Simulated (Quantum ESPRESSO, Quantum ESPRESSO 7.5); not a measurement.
## Cu(110), 5 layers against a metal electrode: a series in the charge of the slab

What law, if any, do the results for Cu(110), 5 layers against a metal electrode follow against the charge of the slab?

Calculated with Quantum ESPRESSO 7.5; plane-wave DFT, PBE, GBRV ultrasoft pseudopotentials.

## Step 1: Starting point

It takes space group Fm-3m (No. 225, cubic). Conventional cell: a = 3.610 Å, b = 3.610 Å, c = 3.610 Å, α = 90.00°, β = 90.00°, γ = 90.00°. Nearest to Cu lie 12 Cu at 2.55 Å.

Structure file:

```cif
data_structure
_symmetry_space_group_name_H-M 'Fm-3m'
_symmetry_Int_Tables_number 225
_cell_length_a 3.6100
_cell_length_b 3.6100
_cell_length_c 3.6100
_cell_angle_alpha 90.000
_cell_angle_beta 90.000
_cell_angle_gamma 90.000
_cell_volume 47.05
loop_
_atom_site_label
_atom_site_type_symbol
_atom_site_symmetry_multiplicity
_atom_site_Wyckoff_symbol
_atom_site_fract_x
_atom_site_fract_y
_atom_site_fract_z
_atom_site_occupancy
Cu1 Cu 4 a 0.00000 0.00000 0.00000 1
```

Set-up: The slab is relaxed neutral, then held. ESM with bc3: vacuum below and a metal electrode about 6 Å above the top atoms. Cold smearing of 0.02 Ry. Charges are set per cell from the starting area. The slabs take the lattice constants of the bulk relaxed by the same program.

Members 2, 3, 4.5, 6, 7 and 8 took the same steps and show in the table alone.

## Step 2: Relaxing cell and ions of the reference

The bulk crystal is relaxed in cell and atoms; the members are built on its lattice constants.

Input file ref.vc.in:

```
&control
  prefix = 'ref.vc'
  outdir = './out'
  pseudo_dir = './pseudo'
  nstep = 40
  forc_conv_thr = 0.0003
  calculation = 'vc-relax'
/
&system
  ibrav = 0
  nat = 1
  ntyp = 1
  ecutwfc = 50
  ecutrho = 250
  occupations = 'smearing'
  smearing = 'mv'
  degauss = 0.02
/
&electrons
  conv_thr = 1e-09
  mixing_beta = 0.4
  electron_maxstep = 120
/
&ions
/
&cell
  press_conv_thr = 0.3
/
ATOMIC_SPECIES
  Cu  63.5460  cu_pbe_v1.2.uspp.F.UPF
CELL_PARAMETERS angstrom
  0.00000000000000 1.80500000000000 1.80500000000000
  1.80500000000000 0.00000000000000 1.80500000000000
  1.80500000000000 1.80500000000000 0.00000000000000
ATOMIC_POSITIONS crystal
  Cu  0.000000000000 0.000000000000 0.000000000000
K_POINTS automatic
  19 19 19 0 0 0
```

On the command line:

```
$ OMP_NUM_THREADS=1 mpirun -n 4 pw.x -nk 4 -in ref.vc.in > ref.vc.out
```

The log of the run:

```text
Program PWSCF v.7.5 starts
[citation notice left out]

     Parallel version (MPI & OpenMP), running on       4 processor cores
     Number of MPI processes:                 4
     Threads/MPI process:                     1

     MPI processes distributed on     1 nodes
[...]
Current dimensions of program PWSCF are:
     Max number of different atomic species (ntypx) = 10
     Max number of k-points (npk) =  40000
     Max angular momentum in pseudopotentials (lmaxx) =  4
     Message from routine setup:
     using ibrav=0 with symmetry is DISCOURAGED, use correct ibrav instead

     K-points division:     npool     =       4
     Subspace diagonalization in iterative solution of the eigenvalue problem:
     a serial algorithm will be used

     G-vector sticks info
     --------------------
     sticks:   dense  smooth     PW     G-vecs:    dense   smooth      PW
     Sum         397     313    109                 5209     3767     749

     Using Slab Decomposition

     bravais-lattice index     =            0
     lattice parameter (alat)  =       4.8238  a.u.
     unit-cell volume          =      79.3703 (a.u.)^3
     number of atoms/cell      =            1
     number of atomic types    =            1
     number of electrons       =        19.00
     number of Kohn-Sham states=           14
     kinetic-energy cutoff     =      50.0000  Ry
     charge density cutoff     =     250.0000  Ry
     scf convergence threshold =      1.0E-09
     mixing beta               =       0.4000
     number of iterations used =            8  plain     mixing
     energy convergence thresh.=      1.0E-04
     force convergence thresh. =      3.0E-04
     press convergence thresh. =      3.0E-01
     Exchange-correlation= SLA  PW   PBE  PBE
                           (   1   4   3   4   0   0   0)
     nstep                     =           40

     celldm(1)=   4.823820  celldm(2)=   0.000000  celldm(3)=   0.000000
     celldm(4)=   0.000000  celldm(5)=   0.000000  celldm(6)=   0.000000

     crystal axes: (cart. coord. in units of alat)
               a(1) = (   0.000000   0.707107   0.707107 )
               a(2) = (   0.707107   0.000000   0.707107 )
               a(3) = (   0.707107   0.707107   0.000000 )

     reciprocal axes: (cart. coord. in units 2 pi/alat)
               b(1) = ( -0.707107  0.707107  0.707107 )
               b(2) = (  0.707107 -0.707107  0.707107 )
               b(3) = (  0.707107  0.707107 -0.707107 )

     PseudoPot. # 1 for Cu read from file:
     ./pseudo/cu_pbe_v1.2.uspp.F.UPF
     Pseudo is Ultrasoft + core correction, Zval = 19.0
     Generated by new atomic code, or converted to UPF format
     Using radial grid of  867 points,  6 beta functions with:
                l(1) =   0
                l(2) =   0
                l(3) =   1
                l(4) =   1
                l(5) =   2
                l(6) =   2
     Q(r) pseudized with  8 coefficients,  rinner =    1.150   1.150   1.150
                                                       1.150   1.150

     atomic species   valence    mass     pseudopotential
     Cu               19.00    63.54600     Cu( 1.00)

     48 Sym. Ops., with inversion, found

   Cartesian axes

     site n.     atom                  positions (alat units)
         1        Cu     tau(   1) = (   0.0000000   0.0000000   0.0000000  )

     number of k points=   220  Marzari-Vanderbilt smearing, width (Ry)=  0.0200

     Number of k-points >= 100: set verbosity='high' to print them.

     Dense  grid:     5209 G-vectors     FFT dimensions: (  25,  25,  25)

     Smooth grid:     3767 G-vectors     FFT dimensions: (  24,  24,  24)

     Estimated max dynamical RAM per process >      15.59 MB

     Estimated total dynamical RAM >      58.55 MB

     Check: negative core charge=   -0.000002

     Initial potential from superposition of free atoms

     starting charge      18.0000, renormalised to      19.0000
     Starting wfcs are   13 randomized atomic wfcs +    1 random wfcs

     total cpu time spent up to now is        0.6 secs

     per-process dynamical memory:    16.3 Mb

     Self-consistent Calculation

     iteration #  1     ecut=    50.00 Ry     beta= 0.40
     Davidson diagonalization with overlap
     ethr =  1.00E-02,  avg # of iterations =  5.2

     total cpu time spent up to now is        1.5 secs

     total energy              =    -401.74177825 Ry
     estimated scf accuracy    <       5.15881734 Ry

     iteration #  2     ecut=    50.00 Ry     beta= 0.40
[...]
total energy              =    -403.48712217 Ry
     estimated scf accuracy    <       2.87936924 Ry

     iteration #  3     ecut=    50.00 Ry     beta= 0.40
[...]
total energy              =    -403.79595593 Ry
     estimated scf accuracy    <       0.11631678 Ry

     iteration #  4     ecut=    50.00 Ry     beta= 0.40
[...]
total energy              =    -403.81800151 Ry
     estimated scf accuracy    <       0.08966849 Ry

     iteration #  5     ecut=    50.00 Ry     beta= 0.40
[...]
total energy              =    -403.80946088 Ry
     estimated scf accuracy    <       0.18564559 Ry

     iteration #  6     ecut=    50.00 Ry     beta= 0.40
[...]
total energy              =    -403.81667927 Ry
     estimated scf accuracy    <       0.19553890 Ry

     iteration #  7     ecut=    50.00 Ry     beta= 0.40
[...]
total energy              =    -403.81418477 Ry
     estimated scf accuracy    <       0.20705957 Ry

     iteration #  8     ecut=    50.00 Ry     beta= 0.40
[...]
total energy              =    -403.81364108 Ry
     estimated scf accuracy    <       0.19134016 Ry

     iteration #  9     ecut=    50.00 Ry     beta= 0.40
[...]
total energy              =    -403.79892688 Ry
     estimated scf accuracy    <       0.18711375 Ry

     iteration # 10     ecut=    50.00 Ry     beta= 0.40
[...]
total energy              =    -403.79862490 Ry
     estimated scf accuracy    <       0.10981473 Ry

     iteration # 11     ecut=    50.00 Ry     beta= 0.40
[...]
total energy              =    -403.79739121 Ry
[...]
!    total energy              =    -403.78377238 Ry
     estimated scf accuracy    <          1.3E-10 Ry
     smearing contrib. (-TS)   =      -0.00009718 Ry
     internal energy E=F+TS    =    -403.78367520 Ry

     The total energy is F=E-TS. E is the sum of the following terms:
     one-electron contribution =    -268.67042009 Ry
     hartree contribution      =     145.78592764 Ry
     xc contribution           =     -38.81375868 Ry
     ewald contribution        =    -242.08542407 Ry

     convergence has been achieved in   7 iterations

     Forces acting on atoms (cartesian axes, Ry/au):

     atom    1 type  1   force =     0.00000000    0.00000000    0.00000000

     Total force =     0.000000     Total SCF correction =     0.000000

     Computing stress (Cartesian axis) and pressure

          total   stress  (Ry/bohr**3)                   (kbar)     P=        1.99
   0.00001353   0.00000000   0.00000000            1.99        0.00        0.00
   0.00000000   0.00001353  -0.00000000            0.00        1.99       -0.00
   0.00000000  -0.00000000   0.00001353            0.00       -0.00        1.99

     Energy error            =      2.9E-05 Ry
     Gradient error          =      0.0E+00 Ry/Bohr
     Cell gradient error     =      2.0E+00 kbar

     number of scf cycles    =   2
     number of bfgs steps    =   1

     enthalpy           old  =    -403.7837438705 Ry
     enthalpy           new  =    -403.7837723808 Ry

     CASE: enthalpy          _new < enthalpy          _old

     new trust radius        =       0.0007162826 bohr
     new conv_thr            =            1.0E-11 Ry

     new unit-cell volume =     79.99382 a.u.^3 (    11.85386 Ang^3 )
     density =      8.90179 g/cm^3

CELL_PARAMETERS (angstrom)
   0.000000000   1.809714005   1.809714005
   1.809714005   0.000000000   1.809714005
   1.809714005   1.809714005   0.000000000

ATOMIC_POSITIONS (crystal)
Cu               0.0000000000        0.0000000000        0.0000000000

[...]
NEW-OLD atomic charge density approx. for the potential
     New effective cutoffs (rho, wfc):  246.41   49.73

     Check: negative core charge=   -0.000002

     total cpu time spent up to now is       20.0 secs

     per-process dynamical memory:    21.9 Mb

     Self-consistent Calculation

     iteration #  1     ecut=    50.00 Ry     beta= 0.40
     Davidson diagonalization with overlap
     ethr =  1.00E-06,  avg # of iterations =  2.0

     Threshold (ethr) on eigenvalues was too large:
     Diagonalizing with lowered threshold

     Davidson diagonalization with overlap
     ethr =  1.02E-08,  avg # of iterations =  1.0

     total cpu time spent up to now is       21.3 secs

     total energy              =    -403.78377282 Ry
     estimated scf accuracy    <       0.00000213 Ry

[...]
iteration #  7     ecut=    50.00 Ry     beta= 0.40
[...]
End of self-consistent calculation

     Number of k-points >= 100: set verbosity='high' to print the bands.

     the Fermi energy is    16.0523 ev

!    total energy              =    -403.78377367 Ry
     estimated scf accuracy    <          6.3E-12 Ry
     smearing contrib. (-TS)   =      -0.00009784 Ry
     internal energy E=F+TS    =    -403.78367582 Ry

     The total energy is F=E-TS. E is the sum of the following terms:
     one-electron contribution =    -268.83458553 Ry
     hartree contribution      =     145.85258769 Ry
     xc contribution           =     -38.81321151 Ry
     ewald contribution        =    -241.98846648 Ry

     convergence has been achieved in   7 iterations

     Forces acting on atoms (cartesian axes, Ry/au):

     atom    1 type  1   force =     0.00000000    0.00000000    0.00000000

     Total force =     0.000000     Total SCF correction =     0.000000

     Computing stress (Cartesian axis) and pressure

          total   stress  (Ry/bohr**3)                   (kbar)     P=        0.88
   0.00000601   0.00000000   0.00000000            0.88        0.00        0.00
   0.00000000   0.00000601   0.00000000            0.00        0.88        0.00
   0.00000000   0.00000000   0.00000601            0.00        0.00        0.88

     Energy error            =      1.3E-06 Ry
     Gradient error          =      0.0E+00 Ry/Bohr
     Cell gradient error     =      8.8E-01 kbar

     number of scf cycles    =   3
     number of bfgs steps    =   2

     enthalpy           old  =    -403.7837723808 Ry
     enthalpy           new  =    -403.7837736671 Ry

     CASE: enthalpy          _new < enthalpy          _old

     new trust radius        =       0.0005730189 bohr
     new conv_thr            =            1.0E-11 Ry

     new unit-cell volume =     80.07072 a.u.^3 (    11.86526 Ang^3 )
     density =      8.89324 g/cm^3

CELL_PARAMETERS (angstrom)
   0.000000000   1.810293728   1.810293728
   1.810293728   0.000000000   1.810293728
   1.810293728   1.810293728   0.000000000

ATOMIC_POSITIONS (crystal)
Cu               0.0000000000        0.0000000000        0.0000000000

[...]
NEW-OLD atomic charge density approx. for the potential
     New effective cutoffs (rho, wfc):  246.26   49.70

     Check: negative core charge=   -0.000002

     total cpu time spent up to now is       25.1 secs

     per-process dynamical memory:    21.9 Mb

[...]
!    total energy              =    -403.78377385 Ry
[...]
Total force =     0.000000     Total SCF correction =     0.000000
[...]
number of bfgs steps    =   3
[...]
new trust radius        =       0.0002118626 bohr
[...]
!    total energy              =    -403.78377387 Ry
[...]
Total force =     0.000000     Total SCF correction =     0.000000
[...]
Self-consistent Calculation

     iteration #  1     ecut=    50.00 Ry     beta= 0.40
     Davidson diagonalization with overlap
     ethr =  1.00E-06,  avg # of iterations = 13.0

     total cpu time spent up to now is       37.7 secs

     total energy              =    -401.62138839 Ry
     estimated scf accuracy    <       5.37608590 Ry

[...]
iteration # 19     ecut=    50.00 Ry     beta= 0.40
[...]
End of self-consistent calculation

     Number of k-points >= 100: set verbosity='high' to print the bands.

     the Fermi energy is    16.0396 ev

!    total energy              =    -403.78384066 Ry
     estimated scf accuracy    <          8.9E-13 Ry
     smearing contrib. (-TS)   =      -0.00009824 Ry
     internal energy E=F+TS    =    -403.78374242 Ry

     The total energy is F=E-TS. E is the sum of the following terms:
     one-electron contribution =    -268.91738135 Ry
     hartree contribution      =     145.88618920 Ry
     xc contribution           =     -38.81293607 Ry
     ewald contribution        =    -241.93961421 Ry

     convergence has been achieved in  19 iterations

     Forces acting on atoms (cartesian axes, Ry/au):

     atom    1 type  1   force =     0.00000000    0.00000000    0.00000000

     Total force =     0.000000     Total SCF correction =     0.000000

     Computing stress (Cartesian axis) and pressure

          total   stress  (Ry/bohr**3)                   (kbar)     P=        0.40
   0.00000271  -0.00000000  -0.00000000            0.40       -0.00       -0.00
  -0.00000000   0.00000271  -0.00000000           -0.00        0.40       -0.00
  -0.00000000  -0.00000000   0.00000271           -0.00       -0.00        0.40

[...]
=------------------------------------------------------------------------------=
   JOB DONE.
=------------------------------------------------------------------------------=
```

Wall time 49 s (4 MPI ranks of Arm Neoverse V1, shared host); peak memory 0.22 GiB.

Relaxation path:

| step | energy less that of the first step (eV) | largest force (eV/Å) | volume (Å³) |
| --- | --- | --- | --- |
| 1 | 0.0000 | 0.0000 | 11.76 |
| 2 | -0.0004 | 0.0000 | 11.84 |
| 3 | -0.0004 | 0.0000 | 11.85 |
| 4 | -0.0004 | 0.0000 | 11.87 |
| 5 | -0.0004 | 0.0000 | 11.86 |
| 6 | -0.0013 | 0.0000 | 11.86 |

| conventional cell, symmetrised | before | after | change |
| --- | --- | --- | --- |
| a (Å) | 3.610 | 3.620 | +0.3 % |
| b (Å) | 3.610 | 3.620 | +0.3 % |
| c (Å) | 3.610 | 3.620 | +0.3 % |
| volume (Å³/atom) | 11.76 | 11.86 | +0.8 % |

Final coordinates:

```
CELL_PARAMETERS angstrom
0.00000 1.81008 1.81008
1.81008 0.00000 1.81008
1.81008 1.81008 0.00000
ATOMIC_POSITIONS crystal
Cu 0.00000 0.00000 0.00000
```

 The last row is no step: it is a fresh SCF in the final cell with a new plane-wave basis, -1 meV from the row before.

Read from the output:

* free energy: -5493.7590 eV
* Fermi energy: 16.04 eV

(Part 1 of 4 ends here.)

[Logs are printed without paths, hosts, clocks, repeated set-up lines and the standing remarks that a program may print on its own settings, such as how far it seeks lower states.]

[Hosts, paths, dates, database ids (printed as entryN), source tags and the programs' standing remarks are cut or masked in the printed files.]

[Maps of the electrostatic potential energy from the unnamed code leave out the sawtooth potential of an applied field or a dipole correction, so their vacuum need not be flat; planar profiles and work functions include it.]
